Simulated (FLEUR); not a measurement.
## 2 ML Fe on Cu(001), 3 substrate layers: from one collinear state to anisotropy

Wanted: anisotropy for 2 ML Fe on Cu(001), 3 substrate layers, with the cost of each step.

Method: PBE; all-electron FLAPW film, Dirac cores, scalar-relativistic bands, in FLEUR MaX-R8.1.

## (1) The structure

The cell holds 5 atoms: 3 Cu and 2 Fe. Cell: a = 2.556 Å, b = 2.556 Å, c = 21.066 Å, α = 90.0°, β = 90.0°, γ = 90.0°. Pseudomorphic film, hard-sphere layer spacings, unrelaxed. Vacuum lies along c.

Coordinates:

```xyz
5
Lattice="2.5562 0.0000 0.0000 0.0000 2.5562 0.0000 0.0000 0.0000 21.0662" Properties=species:S:1:pos:R:3
Cu    0.0000    0.0000    7.0000
Cu    1.2781    1.2781    8.8075
Cu    0.0000    0.0000   10.6150
Fe    1.2781    1.2781   12.3682
Fe    0.0000    0.0000   14.0662
```

## (2) Self-consistent state

The force theorems are single passes in this state's potential, so it has to be converged first.

No symmetry is used, so that later steps may turn the spins freely; k and −k are joined. FLEUR takes the sheet as a true film: the images along c are dropped, heights are typed in bohr, and the vacuum on both sides is semi-infinite. inpgen writes inp.xml from crystal.txt; cutoffs, mixing, functional, smearing and local orbitals are then set in the file. The k list scf (kpts.xml, not shown) is a Γ-centred 10×10×1 mesh; where the ranks do not divide the number of points, some are split in two of half the weight.

inp.xml reads:

```
<?xml version="1.0" encoding="UTF-8" standalone="no"?>
<fleurInput fleurInputVersion="0.39">
   <comment>
      Fe2Cu3
   </comment>
   <calculationSetup>
      <cutoffs Kmax="3.68" Gmax="11.0" GmaxXC="11.0" numbands="0"/>
      <scfLoop itmax="150" minDistance="0.00002" maxIterBroyd="15" imix="Anderson" alpha="0.03" precondParam="0.0" spinf="2.0" sdNocoIR="T"/>
      <coreElectrons ctail="F" frcor="F" kcrel="0" coretail_lmax="0"/>
      <xcFunctional name="pbe" relativisticCorrections="F"/>
      <magnetism jspins="2" l_noco="F" l_ss="F">
         <qss>0.0 0.0 0.0</qss>
         <mtNocoParams l_mperp="F" l_mtNocoPot="F" l_relaxSQA="F" mag_mixing_scheme="0" mix_RelaxWeightOffD="1.0" l_constrained="F" mix_constr="1.0"/>
         <sourceFreeMag l_sourceFree="F" l_scaleMag="F" mag_scale="1.0"/>
      </magnetism>
      <soc l_soc="F" theta="0.0" phi="0.0" spav="F"/>
      <expertModes spex="0" secvar="F"/>
      <geometryOptimization l_f="F" forcealpha="1.0" forcemix="BFGS" epsdisp="0.00001" epsforce="0.00001"/>
      <ldaU l_linMix="F" mixParam="0.05" spinf="1.0"/>
   </calculationSetup>
   <cell>
      <bzIntegration valenceElectrons="65.0" mode="hist" fermiSmearingEnergy="0.00183747">
         <kPointListSelection listName="scf"/>
         <xi:include xmlns:xi="http://www.w3.org/2001/XInclude" href="kpts.xml"> </xi:include>
      </bzIntegration>
      <xi:include xmlns:xi="http://www.w3.org/2001/XInclude" href="sym.xml"> </xi:include>
      <filmLattice scale="1.0" dVac="18.73" dTilda="21.23">
         <bravaisMatrixFilm>
            <row-1>    4.8305179197025199     0.0000000000000000</row-1>
            <row-2>    0.0000000000000000     4.8305179197025199</row-2>
         </bravaisMatrixFilm>
         <vacuumEnergyParameters vacuum="1" spinUp="-.25" spinDown="-.25"/>
         <vacuumEnergyParameters vacuum="2" spinUp="-.25" spinDown="-.25"/>
      </filmLattice>
   </cell>
   <atomSpecies>
      <species name="Copper (Cu)" element="Cu" atomicNumber="29">
         <mtSphere radius="2.29" gridPoints="757" logIncrement="0.016"/>
         <atomicCutoffs lmax="8" lnonsphr="6"/>
         <electronConfig flipSpins="F">
            <coreConfig>(1s1/2) (2s1/2) (2p1/2) (2p3/2) (3s1/2) (3p1/2) (3p3/2)</coreConfig>
            <valenceConfig>(4s1/2) (3d3/2) (3d5/2)</valenceConfig>
            <stateOccupation state="(4s1/2)" spinUp="0.500000" spinDown="0.500000"/>
         </electronConfig>
         <energyParameters s="4" p="4" d="3" f="4"/>
      </species>
      <species name="Iron (Fe) 2.801" element="Fe" atomicNumber="26">
         <mtSphere radius="2.23" gridPoints="737" logIncrement="0.016"/>
         <atomicCutoffs lmax="8" lnonsphr="6"/>
         <electronConfig flipSpins="F">
            <coreConfig>(1s1/2) (2s1/2) (2p1/2) (2p3/2)</coreConfig>
            <valenceConfig>(3s1/2) (3p1/2) (3p3/2) (4s1/2) (3d3/2) (3d5/2)</valenceConfig>
            <stateOccupation state="(3d3/2)" spinUp="1.4005" spinDown="0.9995"/>
            <stateOccupation state="(3d5/2)" spinUp="3.0" spinDown="0.6"/>
         </electronConfig>
         <energyParameters s="4" p="4" d="3" f="4"/>
         <lo type="SCLO" l="0" n="3" eDeriv="0"/>
         <lo type="SCLO" l="1" n="3" eDeriv="0"/>
      </species>
   </atomSpecies>
   <atomGroups>
      <atomGroup species="Copper (Cu)">
         <filmPos label="                   1">.0000000000 .0000000000 -6.6766391435</filmPos>
         <force calculate="T" relaxXYZ="TTT"/>
         <nocoParams  alpha="0.0" beta="0.0"/>
      </atomGroup>
      <atomGroup species="Copper (Cu)">
         <filmPos label="                   2">1.000/2.000 1.000/2.000 -3.2609499377</filmPos>
         <force calculate="T" relaxXYZ="TTT"/>
         <nocoParams  alpha="0.0" beta="0.0"/>
      </atomGroup>
      <atomGroup species="Copper (Cu)">
         <filmPos label="                   3">.0000000000 .0000000000 .1547392681</filmPos>
         <force calculate="T" relaxXYZ="TTT"/>
         <nocoParams  alpha="0.0" beta="0.0"/>
      </atomGroup>
      <atomGroup species="Iron (Fe) 2.801">
         <filmPos label="                   4">1.000/2.000 1.000/2.000 3.4677997543</filmPos>
         <force calculate="T" relaxXYZ="TTT"/>
         <nocoParams  alpha="0.0" beta="0.0"/>
      </atomGroup>
      <atomGroup species="Iron (Fe) 2.801">
         <filmPos label="                   5">.0000000000 .0000000000 6.6766391435</filmPos>
         <force calculate="T" relaxXYZ="TTT"/>
         <nocoParams  alpha="0.0" beta="0.0"/>
      </atomGroup>
   </atomGroups>
   <output dos="F" band="F" slice="F">
      <bandDOS minEnergy="-.5*Htr" maxEnergy="0.5*Htr" sigma="0.015" storeEVData="T"/>
      <plotting iplot="0" polar="F">
         <plot TwoD="T" vec1="  1.0  0.0  0.0" vec2="  0.0  1.0  0.0" vec3="  0.0  0.0  1.0" zero="  0.0  0.0 -0.5" file="plot"/>
      </plotting>
      <moessbauerParams electricFieldGradient="F" isomerShift="F" coreHyperfine="F" valenceHyperfine="F"/>
   </output>
</fleurInput>
```

crystal.txt reads:

```
Fe2Cu3
&input film=T cartesian=F /
2.55620000000  0.00000000000  0.00000000000
0.00000000000  2.55620000000  0.00000000000
0.00000000000  0.00000000000  1.00000000000
1.8897261246
1.0 1.0 1.0

5
29 0.00000000000  0.00000000000  -6.67663914352
29 0.50000000000  0.50000000000  -3.26094993771
29 0.00000000000  0.00000000000  0.15473926811
26 0.50000000000  0.50000000000  3.46779975430 : 2.801
26 0.00000000000  0.00000000000  6.67663914352 : 2.801

&kpt div1=10 div2=10 div3=1 gamma=T /
```

Launch:

```console
$ OMP_NUM_THREADS=1 inpgen -f crystal.txt -nosym -noco > inpgen.log  # inp.xml is then edited as shown
$ OMP_NUM_THREADS=1 mpirun -n 4 fleur_MPI > fleur.log
```

The log of the run:

```text
Welcome to FLEUR        (www.flapw.de)
      MaX-Release 8.1          (www.max-centre.eu)

 ========== k-point set info ==========
 Selected k-point list: scf
 k-point list type: mesh
 0 x 0 x 0
 Number of k points: 52

 ------------Calculation Setup---------------------------
 Number of MPI-tasks      :            4
 Number of PE/node        :            4
 Number of OMP-threads    :            1
 k-points in parallel     :            4
 pe's per k-point         :            1
 No of k-point loops      :           13
 Eigenvalue solver        :       lapack
 Number of basis functions:          460
 Approximate size of matrices (H+S) per k-point:         0.006 GB
 --------------------------------------------------------
 Iteration:     1   Distance:     155.40241088 me/bohr^3
 Iteration:     2   Distance:     143.04298566 me/bohr^3
 Iteration:     3   Distance:     117.25974559 me/bohr^3
 Iteration:     4   Distance:      52.53628869 me/bohr^3
 Iteration:     5   Distance:      21.12416248 me/bohr^3
 Iteration:     6   Distance:      17.93575538 me/bohr^3
 Iteration:     7   Distance:      16.82760091 me/bohr^3
 Iteration:     8   Distance:      16.67887081 me/bohr^3
 Iteration:     9   Distance:      20.73621762 me/bohr^3
 Iteration:    10   Distance:      14.22981546 me/bohr^3
[... 34 iterations left out ...]
 Iteration:    45   Distance:       0.00074300 me/bohr^3
 Iteration:    46   Distance:       0.00069215 me/bohr^3
 Iteration:    47   Distance:       0.00050959 me/bohr^3
 Iteration:    48   Distance:       0.00045673 me/bohr^3
 Iteration:    49   Distance:       0.00026126 me/bohr^3
 Iteration:    50   Distance:       0.00017208 me/bohr^3
 Iteration:    51   Distance:       0.00009326 me/bohr^3
 Iteration:    52   Distance:       0.00003967 me/bohr^3
 Iteration:    53   Distance:       0.00002463 me/bohr^3
 Iteration:    54   Distance:       0.00001694 me/bohr^3

 ********************************************************************
 Run finished successfully
 Stop message:
   all done
 ********************************************************************

--- out.xml (last complete iteration) ---
<iteration numberForCurrentRun="   54" overallNumber="   54">
         [... left out ...]
         <bandgap value="-0.0000000002" units="eV"/>
         <sumValenceSingleParticleEnergies value="-51.5670969151" units="Htr"/>
         <FermiEnergy value="-0.1606937679" units="Htr"/>
         <valenceDensity>
            <mtCharges spin="1">
               <mtCharge atomType="1" total="4.9745207" s="0.2235865" p="0.1276501" d="4.6154373" f="0.0059278"/>
               <mtCharge atomType="2" total="5.0232420" s="0.2229712" p="0.1900033" d="4.5981365" f="0.0092831"/>
               <mtCharge atomType="3" total="5.0965807" s="0.2348835" p="0.2069061" d="4.6399191" f="0.0112994"/>
               <mtCharge atomType="4" total="8.6652699" s="1.1786235" p="3.1558527" d="4.3151127" f="0.0121439"/>
               <mtCharge atomType="5" total="8.7268274" s="1.1826108" p="3.1188679" d="4.4140776" f="0.0086048"/>
            </mtCharges>
            <mtCharges spin="2">
               <mtCharge atomType="1" total="4.9716029" s="0.2235369" p="0.1291170" d="4.6110886" f="0.0059442"/>
               <mtCharge atomType="2" total="5.0323885" s="0.2266163" p="0.1922400" d="4.6013125" f="0.0093797"/>
               <mtCharge atomType="3" total="5.0227923" s="0.2492921" p="0.2268134" d="4.5339251" f="0.0099507"/>
               <mtCharge atomType="4" total="6.0619062" s="1.1780195" p="3.1674931" d="1.7040768" f="0.0099194"/>
               <mtCharge atomType="5" total="5.8751684" s="1.1717965" p="3.1160080" d="1.5797682" f="0.0061563"/>
            </mtCharges>
            <spinDependentCharge spin="1" total="35.2806900" interstitial="2.6838161" mtSpheres="32.4864406" vacuum1="0.0680686" vacuum2="0.0423645"/>
            <spinDependentCharge spin="2" total="29.7193102" interstitial="2.6663045" mtSpheres="26.9638583" vacuum1="0.0452640" vacuum2="0.0438835"/>
            <totalCharge value="65.0000002081"/>
         </valenceDensity>
         [... left out ...]
         <allElectronCharges>
            <spinDependentCharge spin="1" total="72.2806900" interstitial="2.6910260" mtSpheres="69.4792308" vacuum1="0.0680686" vacuum2="0.0423645"/>
            <spinDependentCharge spin="2" total="66.7193103" interstitial="2.6735515" mtSpheres="63.9566113" vacuum1="0.0452640" vacuum2="0.0438835"/>
            <totalCharge value="139.0000002368"/>
         </allElectronCharges>
         <magneticMomentsInMTSpheres units="muBohr">
            <globalMagMoment atomType="1" vec="0.00000   0.00000   0.00292"/>
            <localMagMoment atomType="1" vec="0.00000   0.00000   0.00292"/>
            <globalMagMoment atomType="2" vec="0.00000   0.00000  -0.00915"/>
            <localMagMoment atomType="2" vec="0.00000   0.00000  -0.00915"/>
            <globalMagMoment atomType="3" vec="0.00000   0.00000   0.07382"/>
            <localMagMoment atomType="3" vec="0.00000   0.00000   0.07382"/>
            <globalMagMoment atomType="4" vec="0.00000   0.00000   2.60336"/>
            <localMagMoment atomType="4" vec="0.00000   0.00000   2.60336"/>
            <globalMagMoment atomType="5" vec="0.00000   0.00000   2.85166"/>
            <localMagMoment atomType="5" vec="0.00000   0.00000   2.85166"/>
         </magneticMomentsInMTSpheres>
         <moessbauerParams unitsHFF="kG" unitsIS="e/bohr^3" unitsEFG="Htr/bohr^2">
         </moessbauerParams>
         <totalEnergy value="    -7510.6439155713" units="Htr">
            <sumOfEigenvalues value="    -4376.0180684735">
               <coreElectrons value="-4324.4509715584"/>
               <valenceElectrons value="-51.5670969151"/>
            </sumOfEigenvalues>
            <densityCoulombPotentialIntegral value="-11598.5385721785"/>
            <densityEffectivePotentialIntegral value="-12007.4498468776"/>
            <chargeDenXCDenIntegral value="-314.7861310046"/>
            <FockExchangeEnergyValence value="0.0000000000"/>
            <FockExchangeEnergyCore value="0.0000000000"/>
            <atomTypeDependentContributions atomType="1">
               <electronNucleiInteractionDifferentMTs value="1989.1512485655"/>
               <MadelungTerm value="-4.4958987649"/>
            </atomTypeDependentContributions>
            <atomTypeDependentContributions atomType="2">
               <electronNucleiInteractionDifferentMTs value="1989.7935199775"/>
               <MadelungTerm value="-3.6204644666"/>
            </atomTypeDependentContributions>
            <atomTypeDependentContributions atomType="3">
               <electronNucleiInteractionDifferentMTs value="1990.1875097347"/>
               <MadelungTerm value="-3.1271957461"/>
            </atomTypeDependentContributions>
            <atomTypeDependentContributions atomType="4">
               <electronNucleiInteractionDifferentMTs value="1519.2272810008"/>
               <MadelungTerm value="-4.5978922831"/>
            </atomTypeDependentContributions>
            <atomTypeDependentContributions atomType="5">
               <electronNucleiInteractionDifferentMTs value="1518.4646011132"/>
               <MadelungTerm value="-5.3546652291"/>
            </atomTypeDependentContributions>
            <tkbTimesEntropy value="0.0013672171"/>
            <freeEnergy value="-7510.6452827884"/>
            <extrapolationTo0K value="-7510.6445991798"/>
         </totalEnergy>
         <densityConvergence units="me/bohr^3">
            <chargeDensity spin="1" distance="0.0000067394"/>
            <chargeDensity spin="2" distance="0.0000125479"/>
            <overallChargeDensity distance="0.0000169393"/>
            <spinDensity distance="0.0000108994"/>
         </densityConvergence>
      </iteration>
```

The job ended after 5.6 min (4 MPI ranks of Arm Neoverse V1, shared host; peak memory 1.1 GiB).

Spin moment in the muffin-tin sphere by atom:

```csv
atom,spin moment in the muffin-tin sphere (μB)
Cu1,0.00
Cu2,-0.01
Cu3,0.07
Fe4,2.60
Fe5,2.85
```

Read from the output:

* free energy: -204375.0697 eV
* magnetization: 5.561 μB
* final state: ferromagnetic

After 54 cycles the largest moment stands at 2.85 μB.

## (3) Anisotropy by the force theorem, rung 1

Anisotropy is a small difference, so it is taken from sums over occupied states at a frozen potential, where most errors cancel.

One pass with spin–orbit coupling for each direction, from the saved density. The k list mae (kpts.xml, not shown) is a Γ-centred 16×16×1 mesh.

inp.xml: that of step 2 with these lines changed.

```diff
@@ -6,4 +6,4 @@
    <calculationSetup>
-      <cutoffs Kmax="3.68" Gmax="11.0" GmaxXC="11.0" numbands="0"/>
-      <scfLoop itmax="150" minDistance="0.00002" maxIterBroyd="15" imix="Anderson" alpha="0.03" precondParam="0.0" spinf="2.0" sdNocoIR="T"/>
+      <cutoffs Kmax="3.68" Gmax="11.0" GmaxXC="11.0" numbands="145"/>
+      <scfLoop itmax="1" minDistance="0.00002" maxIterBroyd="15" imix="Anderson" alpha="0.03" precondParam="0.0" spinf="2.0" sdNocoIR="T"/>
       <coreElectrons ctail="F" frcor="F" kcrel="0" coretail_lmax="0"/>
@@ -15,3 +15,3 @@
       </magnetism>
-      <soc l_soc="F" theta="0.0" phi="0.0" spav="F"/>
+      <soc l_soc="T" theta="0.0" phi="0.0" spav="F"/>
       <expertModes spex="0" secvar="F"/>
@@ -22,3 +22,3 @@
       <bzIntegration valenceElectrons="65.0" mode="hist" fermiSmearingEnergy="0.00183747">
-         <kPointListSelection listName="scf"/>
+         <kPointListSelection listName="mae"/>
          <xi:include xmlns:xi="http://www.w3.org/2001/XInclude" href="kpts.xml"> </xi:include>
@@ -94,2 +94,5 @@
    </output>
+   <forceTheorem>
+      <MAE theta="0.0 1.5707963 1.5707963" phi="0.0 0.0 1.5707963"/>
+   </forceTheorem>
 </fleurInput>
```

Launch:

```console
$ OMP_NUM_THREADS=1 mpirun -n 4 fleur_MPI -warn_only > fleur.log
```

The log of the run:

```text
[banner, memory and clock lines left out]
Welcome to FLEUR        (www.flapw.de)
      MaX-Release 8.1          (www.max-centre.eu)

 ========== k-point set info ==========
 Selected k-point list: mae
 k-point list type: mesh
 0 x 0 x 0
 Number of k points: 256

 [... set-up left out ...]
 ********************************************************************
 Run finished successfully
 Stop message:
   Forcetheorem MAE
 ********************************************************************

--- out.xml (force theorem) ---
<Forcetheorem_MAE Angles="3" units="Htr">
            <Angle theta="0.0000000" phi="0.0000000" ev-sum="-51.568990799"/>
            <Angle theta="1.5707963" phi="0.0000000" ev-sum="-51.568992418"/>
            <Angle theta="1.5707963" phi="1.5707963" ev-sum="-51.568992418"/>
         </Forcetheorem_MAE>
```

It took 2.3 min on 4 MPI ranks; peak memory 1.5 GiB.

Anisotropy energies, by row:

```csv
axis,x,y,z,band energy less the first axis' (meV a cell)
z,0,0,1,0
x,1,0,0,-0.04406
y,0,1,0,-0.04406
```

Shape anisotropy is not in these numbers.

## (4) Energy against the direction of the moments, rung 2

A second rung shows how far the first can be trusted.

The k list mae (kpts.xml, not shown) is a Γ-centred 25×25×1 mesh.

inp.xml is that of step 3.

The log of the run:

```text
[banner, memory and clock lines left out]
Welcome to FLEUR        (www.flapw.de)
      MaX-Release 8.1          (www.max-centre.eu)

 ========== k-point set info ==========
 Selected k-point list: mae
 k-point list type: mesh
 0 x 0 x 0
 Number of k points: 628

 [... set-up left out ...]
 ********************************************************************
 Run finished successfully
 Stop message:
   Forcetheorem MAE
 ********************************************************************

--- out.xml (force theorem) ---
<Forcetheorem_MAE Angles="3" units="Htr">
            <Angle theta="0.0000000" phi="0.0000000" ev-sum="-51.569110520"/>
            <Angle theta="1.5707963" phi="0.0000000" ev-sum="-51.569114389"/>
            <Angle theta="1.5707963" phi="1.5707963" ev-sum="-51.569114389"/>
         </Forcetheorem_MAE>
```

The job ended after 5.6 min (4 MPI ranks; peak memory 3 GiB).

Anisotropy energies, by row:

```csv
axis,x,y,z,band energy less the first axis' (meV a cell)
z,0,0,1,0
x,1,0,0,-0.1053
y,0,1,0,-0.1053
```

[end of part 1 of 2]

[Logs and program files are shortened in this print: banners, set-up blocks, solver, clock and traceback lines can be left out without a mark of their own.]

[Logs are printed without paths, hosts, clocks, repeated set-up lines and the standing remarks that a program may print on its own settings, such as how far it seeks lower states.]

[Hosts, paths, dates, database ids (printed as entryN), source tags and the programs' standing remarks are cut or masked in the printed files.]

[Where a cell is said to come from a database of computed structures, the database is the Materials Project.]
